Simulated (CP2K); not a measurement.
# NEXAFS of isocyanoethylene from linear-response TDDFT, part 3 of 3

Aim: the absorption lines of gas-phase isocyanoethylene (C K and N K edges), atom by atom, and how they depend on functional, basis and the core-level correction.

CP2K 2026.2; core excitations of isocyanoethylene by linear-response TDDFT with core-valence separation.

So far. Step 7 (Another functional, C K edge): Against PBEh(45%) in aug-cc-pVDZ, the leading lines move by -5.35 eV (C1, to 275.94), -5.57 eV (C3, to 276.63) and -5.49 eV (C4, to 275.19); the strength of C1's goes from 0.0651 to 0.0459. The next line of C1 over the strength cut lies 0.78 eV higher, against 0.44. Step 8 (Another functional, N K edge): Against PBEh(45%) in aug-cc-pVDZ, the leading line moves by +2.35 eV, to 399.15 eV; the strength of N2's goes from 0.0231 to 0.0283.

### 9. GW2X on another functional, C K edge

Level of this step: core excitations by linear-response TDDFT with core-valence separation, all-electron GAPW, PBE0, GW2X correction of the core level (CP2K).

Changed: functional from PBEh(45%) to PBE0 and GW2X switched on. The orbitals of the earlier run with this functional and basis are copied in, so most of the SCF is skipped.

Contents of run.inp:

```
&GLOBAL
  PROJECT mol
  RUN_TYPE ENERGY
  PRINT_LEVEL LOW
  PREFERRED_DIAG_LIBRARY SCALAPACK
&END GLOBAL
&FORCE_EVAL
  &DFT
    BASIS_SET_FILE_NAME EMSL_BASIS_SETS
    POTENTIAL_FILE_NAME POTENTIAL
    AUTO_BASIS RI_XAS MEDIUM
    CHARGE 0
    &MGRID
      CUTOFF 300
      REL_CUTOFF 50
      NGRIDS 5
    &END MGRID
    &QS
      METHOD GAPW
    &END QS
    &POISSON
      PERIODIC NONE
      PSOLVER WAVELET
    &END POISSON
    &SCF
      SCF_GUESS RESTART
      EPS_SCF 1.0E-07
      MAX_SCF 60
    &END SCF
    &XC
      &XC_FUNCTIONAL
        &HYB_GGA_XC_PBEH
        &END HYB_GGA_XC_PBEH
      &END XC_FUNCTIONAL
      &HF
        FRACTION 0.25
        &MEMORY
          MAX_MEMORY 4800
        &END MEMORY
      &END HF
    &END XC
    &XAS_TDP
      &DONOR_STATES
        DEFINE_EXCITED BY_INDEX
        ATOM_LIST 1 3 4
        STATE_TYPES 1s 1s 1s
        N_SEARCH 4
        LOCALIZE
      &END DONOR_STATES
      TAMM_DANCOFF T
      N_EXCITED 30
      GRID C 150 200
      &KERNEL
        RI_REGION 3
        &XC_FUNCTIONAL
          &HYB_GGA_XC_PBEH
          &END HYB_GGA_XC_PBEH
        &END XC_FUNCTIONAL
        &EXACT_EXCHANGE
          FRACTION 0.25
        &END EXACT_EXCHANGE
      &END KERNEL
      &GW2X
      &END GW2X
    &END XAS_TDP
    &LOCALIZE
    &END LOCALIZE
  &END DFT
  &SUBSYS
    &CELL
      ABC 13 13 13
      PERIODIC NONE
    &END CELL
    &TOPOLOGY
      &CENTER_COORDINATES
      &END CENTER_COORDINATES
    &END TOPOLOGY
    &COORD
      C     0.267289   -0.170334    2.503658
      N     0.187877    0.087605    1.348457
      C     0.116097    0.455311    0.018789
      C    -0.217428   -0.394412   -0.960117
      H     0.355419    1.502843   -0.166935
      H    -0.255990   -0.044176   -1.989196
      H    -0.453262   -1.436836   -0.754655
    &END COORD
    &KIND C
      BASIS_SET aug-cc-pVDZ
      POTENTIAL ALL
    &END KIND
    &KIND N
      BASIS_SET aug-cc-pVDZ
      POTENTIAL ALL
    &END KIND
    &KIND H
      BASIS_SET aug-cc-pVDZ
      POTENTIAL ALL
    &END KIND
  &END SUBSYS
&END FORCE_EVAL
```

Launch:

```bash
> OMP_NUM_THREADS=2 cp2k.psmp -i run.inp -o run.out
```

Numbers of over 12 decimals in the logs are rounded to 6 here.

The program printed:

```text
 [... SCF ...]
 Total energy:                                              -170.608161
 [...]
  # Start of calculations for donor state of type 1s for atom   3 of kind C
    The following localized MO(s) have been associated with the donor state(s)
    based on the overlap with the components of a minimal STO basis:
                                             Spin   MO index     overlap(sum)
                                                1          2          0.99192
[...]
4                        0.000003
      Final GW2X shift for this donor MO (eV):  14.313041
    Calculations done:
    First singlet XAS excitation energy (eV):                290.255614
    Ionization potentials for XPS (GW2X):                    294.298898
  !===========================================================================!
  !     End of TDDFPT driven X-rays absorption spectroscopy calculations      !
  !===========================================================================!
 ENERGY| Total FORCE_EVAL ( QS ) energy [hartree]           -169.740035
```

Wall time 20 s (2 threads of Arm Neoverse V2, shared host); peak memory 1.3 GiB.

The closing ENERGY line (-169.740 Ha) differs from the SCF total energy (-170.608 Ha); it is printed after the GW2X step and isn't used here.

Against PBEh(45%) in aug-cc-pVDZ, the leading lines move by +8.97 eV (C1, to 290.26), +7.68 eV (C3, to 289.88) and +7.73 eV (C4, to 288.41). The next line of C1 over the strength cut lies 0.78 eV higher, against 0.44.

| atom | GW2X shift (eV) | core ionisation energy (eV) | leading line (eV) | term value (eV) |
| --- | --- | --- | --- | --- |
| C1 | 14.31 | 294.30 | 290.26 | 4.04 |
| C3 | 13.24 | 294.05 | 289.88 | 4.17 |
| C4 | 13.22 | 292.70 | 288.41 | 4.29 |

### 10. Another basis, N K edge

Changed: basis from aug-cc-pVDZ to 6-311G**.

Contents of run.inp:

```
&GLOBAL
  PROJECT mol
  RUN_TYPE ENERGY
  PRINT_LEVEL LOW
  PREFERRED_DIAG_LIBRARY SCALAPACK
&END GLOBAL
&FORCE_EVAL
  &DFT
    BASIS_SET_FILE_NAME EMSL_BASIS_SETS
    POTENTIAL_FILE_NAME POTENTIAL
    AUTO_BASIS RI_XAS MEDIUM
    CHARGE 0
    &MGRID
      CUTOFF 300
      REL_CUTOFF 50
      NGRIDS 5
    &END MGRID
    &QS
      METHOD GAPW
    &END QS
    &POISSON
      PERIODIC NONE
      PSOLVER WAVELET
    &END POISSON
    &SCF
      SCF_GUESS ATOMIC
      EPS_SCF 1.0E-07
      MAX_SCF 60
    &END SCF
    &XC
      &XC_FUNCTIONAL
        &HYB_GGA_XC_PBEH
          _BETA 0.45
        &END HYB_GGA_XC_PBEH
      &END XC_FUNCTIONAL
      &HF
        FRACTION 0.45
        &MEMORY
          MAX_MEMORY 4800
        &END MEMORY
      &END HF
    &END XC
    &XAS_TDP
      &DONOR_STATES
        DEFINE_EXCITED BY_INDEX
        ATOM_LIST 2
        STATE_TYPES 1s
        N_SEARCH 4
        LOCALIZE
      &END DONOR_STATES
      TAMM_DANCOFF T
      N_EXCITED 30
      GRID N 150 200
      &KERNEL
        RI_REGION 3
        &XC_FUNCTIONAL
          &HYB_GGA_XC_PBEH
            _BETA 0.45
          &END HYB_GGA_XC_PBEH
        &END XC_FUNCTIONAL
        &EXACT_EXCHANGE
          FRACTION 0.45
        &END EXACT_EXCHANGE
      &END KERNEL
    &END XAS_TDP
    &LOCALIZE
    &END LOCALIZE
  &END DFT
  &SUBSYS
    &CELL
      ABC 13 13 13
      PERIODIC NONE
    &END CELL
    &TOPOLOGY
      &CENTER_COORDINATES
      &END CENTER_COORDINATES
    &END TOPOLOGY
    &COORD
      C     0.267289   -0.170334    2.503658
      N     0.187877    0.087605    1.348457
      C     0.116097    0.455311    0.018789
      C    -0.217428   -0.394412   -0.960117
      H     0.355419    1.502843   -0.166935
      H    -0.255990   -0.044176   -1.989196
      H    -0.453262   -1.436836   -0.754655
    &END COORD
    &KIND C
      BASIS_SET 6-311G**
      POTENTIAL ALL
    &END KIND
    &KIND N
      BASIS_SET 6-311G**
      POTENTIAL ALL
    &END KIND
    &KIND H
      BASIS_SET 6-311G**
      POTENTIAL ALL
    &END KIND
  &END SUBSYS
&END FORCE_EVAL
```

The program printed:

```text
 [... SCF ...]
 Total energy:                                              -170.635330
 [...]
  # Start of calculations for donor state of type 1s for atom   2 of kind N
    The following localized MO(s) have been associated with the donor state(s)
    based on the overlap with the components of a minimal STO basis:
                                             Spin   MO index     overlap(sum)
                                                1          1          0.99965
    The next best overlap for spin 1 is 0.00000 for MO with index    1
    Mulliken population analysis retricted to the associated MO(s) yields:
                                                  Spin  MO index     charge
                                                     1         1      1.000
    Calculations done:
    First singlet XAS excitation energy (eV):                396.434741
  !===========================================================================!
  !     End of TDDFPT driven X-rays absorption spectroscopy calculations      !
  !===========================================================================!
 ENERGY| Total FORCE_EVAL ( QS ) energy [hartree]           -170.635330
```

Elapsed: 36 s, on 2 threads; peak memory 1.2 GiB; 55 s of CPU time.

Against PBEh(45%) in aug-cc-pVDZ, the leading line moves by -0.36 eV, to 396.44 eV.

| atom | energy (eV) | states | strength, one atom |
| --- | --- | --- | --- |
| N2 (bonded to 2 C) | 396.44 | 1 | 0.0234 |
|  | 396.69 | 1 | 0.0410 |
|  | 399.07 | 1 | 0.0286 |
|  | 401.19 | 1 | 0.0070 |

### 11. Another basis, C K edge

Changed: basis from aug-cc-pVDZ to pc-2.

Contents of run.inp:

```
&GLOBAL
  PROJECT mol
  RUN_TYPE ENERGY
  PRINT_LEVEL LOW
  PREFERRED_DIAG_LIBRARY SCALAPACK
&END GLOBAL
&FORCE_EVAL
  &DFT
    BASIS_SET_FILE_NAME EMSL_BASIS_SETS
    POTENTIAL_FILE_NAME POTENTIAL
    AUTO_BASIS RI_XAS MEDIUM
    CHARGE 0
    &MGRID
      CUTOFF 300
      REL_CUTOFF 50
      NGRIDS 5
    &END MGRID
    &QS
      METHOD GAPW
    &END QS
    &POISSON
      PERIODIC NONE
      PSOLVER WAVELET
    &END POISSON
    &SCF
      SCF_GUESS ATOMIC
      EPS_SCF 1.0E-07
      MAX_SCF 60
    &END SCF
    &XC
      &XC_FUNCTIONAL
        &HYB_GGA_XC_PBEH
          _BETA 0.45
        &END HYB_GGA_XC_PBEH
      &END XC_FUNCTIONAL
      &HF
        FRACTION 0.45
        &MEMORY
          MAX_MEMORY 4800
        &END MEMORY
      &END HF
    &END XC
    &XAS_TDP
      &DONOR_STATES
        DEFINE_EXCITED BY_INDEX
        ATOM_LIST 1 3 4
        STATE_TYPES 1s 1s 1s
        N_SEARCH 4
        LOCALIZE
      &END DONOR_STATES
      TAMM_DANCOFF T
      N_EXCITED 30
      GRID C 150 200
      &KERNEL
        RI_REGION 3
        &XC_FUNCTIONAL
          &HYB_GGA_XC_PBEH
            _BETA 0.45
          &END HYB_GGA_XC_PBEH
        &END XC_FUNCTIONAL
        &EXACT_EXCHANGE
          FRACTION 0.45
        &END EXACT_EXCHANGE
      &END KERNEL
    &END XAS_TDP
    &LOCALIZE
    &END LOCALIZE
  &END DFT
  &SUBSYS
    &CELL
      ABC 13 13 13
      PERIODIC NONE
    &END CELL
    &TOPOLOGY
      &CENTER_COORDINATES
      &END CENTER_COORDINATES
    &END TOPOLOGY
    &COORD
      C     0.267289   -0.170334    2.503658
      N     0.187877    0.087605    1.348457
      C     0.116097    0.455311    0.018789
      C    -0.217428   -0.394412   -0.960117
      H     0.355419    1.502843   -0.166935
      H    -0.255990   -0.044176   -1.989196
      H    -0.453262   -1.436836   -0.754655
    &END COORD
    &KIND C
      BASIS_SET pc-2
      POTENTIAL ALL
    &END KIND
    &KIND N
      BASIS_SET pc-2
      POTENTIAL ALL
    &END KIND
    &KIND H
      BASIS_SET pc-2
      POTENTIAL ALL
    &END KIND
  &END SUBSYS
&END FORCE_EVAL
```

The program printed:

```text
 [... SCF ...]
 Total energy:                                              -170.659081
 [...]
  # Start of calculations for donor state of type 1s for atom   3 of kind C
    The following localized MO(s) have been associated with the donor state(s)
    based on the overlap with the components of a minimal STO basis:
                                             Spin   MO index     overlap(sum)
                                                1          2          0.99822
[...]
Mulliken population analysis retricted to the associated MO(s) yields:
                                                  Spin  MO index     charge
                                                     1         3      0.999
    Calculations done:
    First singlet XAS excitation energy (eV):                281.012061
  !===========================================================================!
  !     End of TDDFPT driven X-rays absorption spectroscopy calculations      !
  !===========================================================================!
 ENERGY| Total FORCE_EVAL ( QS ) energy [hartree]           -170.659081
```

Run time: 59 s. Hardware: 2 threads; peak memory 1.6 GiB.

Against PBEh(45%) in aug-cc-pVDZ, the leading lines move by -0.28 eV (C1, to 281.01), -0.31 eV (C3, to 281.89) and -0.33 eV (C4, to 280.35); the strength of C1's goes from 0.0651 to 0.0691.

| atom | energy (eV) | states | strength, one atom |
| --- | --- | --- | --- |
| C1 (bonded to N) | 281.01 | 1 | 0.0691 |
|  | 281.47 | 1 | 0.0750 |
|  | 286.20 | 1 | 0.0043 |
|  | 287.33 | 1 | 0.0021 |
| C3 (bonded to C, N and H) | 281.89 | 1 | 0.0511 |
|  | 285.43 | 1 | 0.0104 |
|  | 286.63 | 1 | 0.0135 |
|  | 286.86 | 1 | 0.0098 |
| C4 (bonded to C and 2 H) | 280.35 | 1 | 0.0537 |
|  | 284.52 | 1 | 0.0098 |
|  | 284.98 | 1 | 0.0227 |
|  | 285.73 | 1 | 0.0124 |

### 12. The C K edge level by level

| level | exact exchange (%) | C1 (eV) | C3 (eV) | C4 (eV) |
| --- | --- | --- | --- | --- |
| PBE0 | 25 | 275.94 | 276.63 | 275.19 |
| PBEh(45%) | 45 | 281.29 | 282.20 | 280.68 |
| PBE0 + GW2X | 25 | 290.26 | 289.88 | 288.41 |
| PBEh(45%) + GW2X | 45 | 288.50 | 288.24 | 286.73 |

Leading lines.

### 13. The N K edge level by level

| level | exact exchange (%) | N2 (eV) |
| --- | --- | --- |
| PBEh(45%) | 45 | 396.80 |
| BHandHLYP | 50 | 399.15 |
| PBEh(45%) + GW2X | 45 | 401.93 |

Leading lines.

### 14. Outcome

```json
{
 "C 1s ionisation energy, PBEh(45%) + GW2X": "C1 294.70, C3 294.26 and C4 292.90 eV",
 "N 1s ionisation energy, PBEh(45%) + GW2X": "N2 406.99 eV",
 "C K edge, leading lines, PBEh(45%) + GW2X": "C1 288.50 eV, C3 288.24 eV and C4 286.73 eV",
 "N K edge, leading lines, PBEh(45%) + GW2X": "N2 401.93 eV"
}
```

What this shows: With GW2X the ionisation energy of C1 follows the functional less (294.30 and 294.70 eV) than the term value does (4.04 and 6.20 eV). At the C K edge the leading line of C1 moves from 275.9 eV (PBE0) to 281.3 eV (PBEh(45%)); with GW2X it lies at 290.3 eV (PBE0) and 288.5 eV (PBEh(45%)). At PBEh(45%) + GW2X the leading lines run from C4 (bonded to C and 2 H) to C1 (bonded to N) over 1.77 eV. At the N K edge the leading line of N2 moves from 396.8 eV (PBEh(45%)) to 399.1 eV (BHandHLYP); with GW2X it lies at 401.9 eV (PBEh(45%)). Lines are vertical, at one geometry, with no vibrational structure. GW2X ionisation energies and lines can be off by 1 to 2 eV either way, and a good line position may hide errors that cancel. These values hold no scalar relativity, about 0.1 eV for C 1s. Rydberg lines, and the discretised continuum above threshold, depend on the basis and the box.

[Banner, clock and machine lines of the logs are left out without a mark of their own.]

[Logs are printed without paths, hosts, clocks, repeated set-up lines and the standing remarks that a program may print on its own settings, such as how far it seeks lower states.]

[Hosts, paths, dates, database ids (printed as entryN), source tags and the programs' standing remarks are cut or masked in the printed files.]
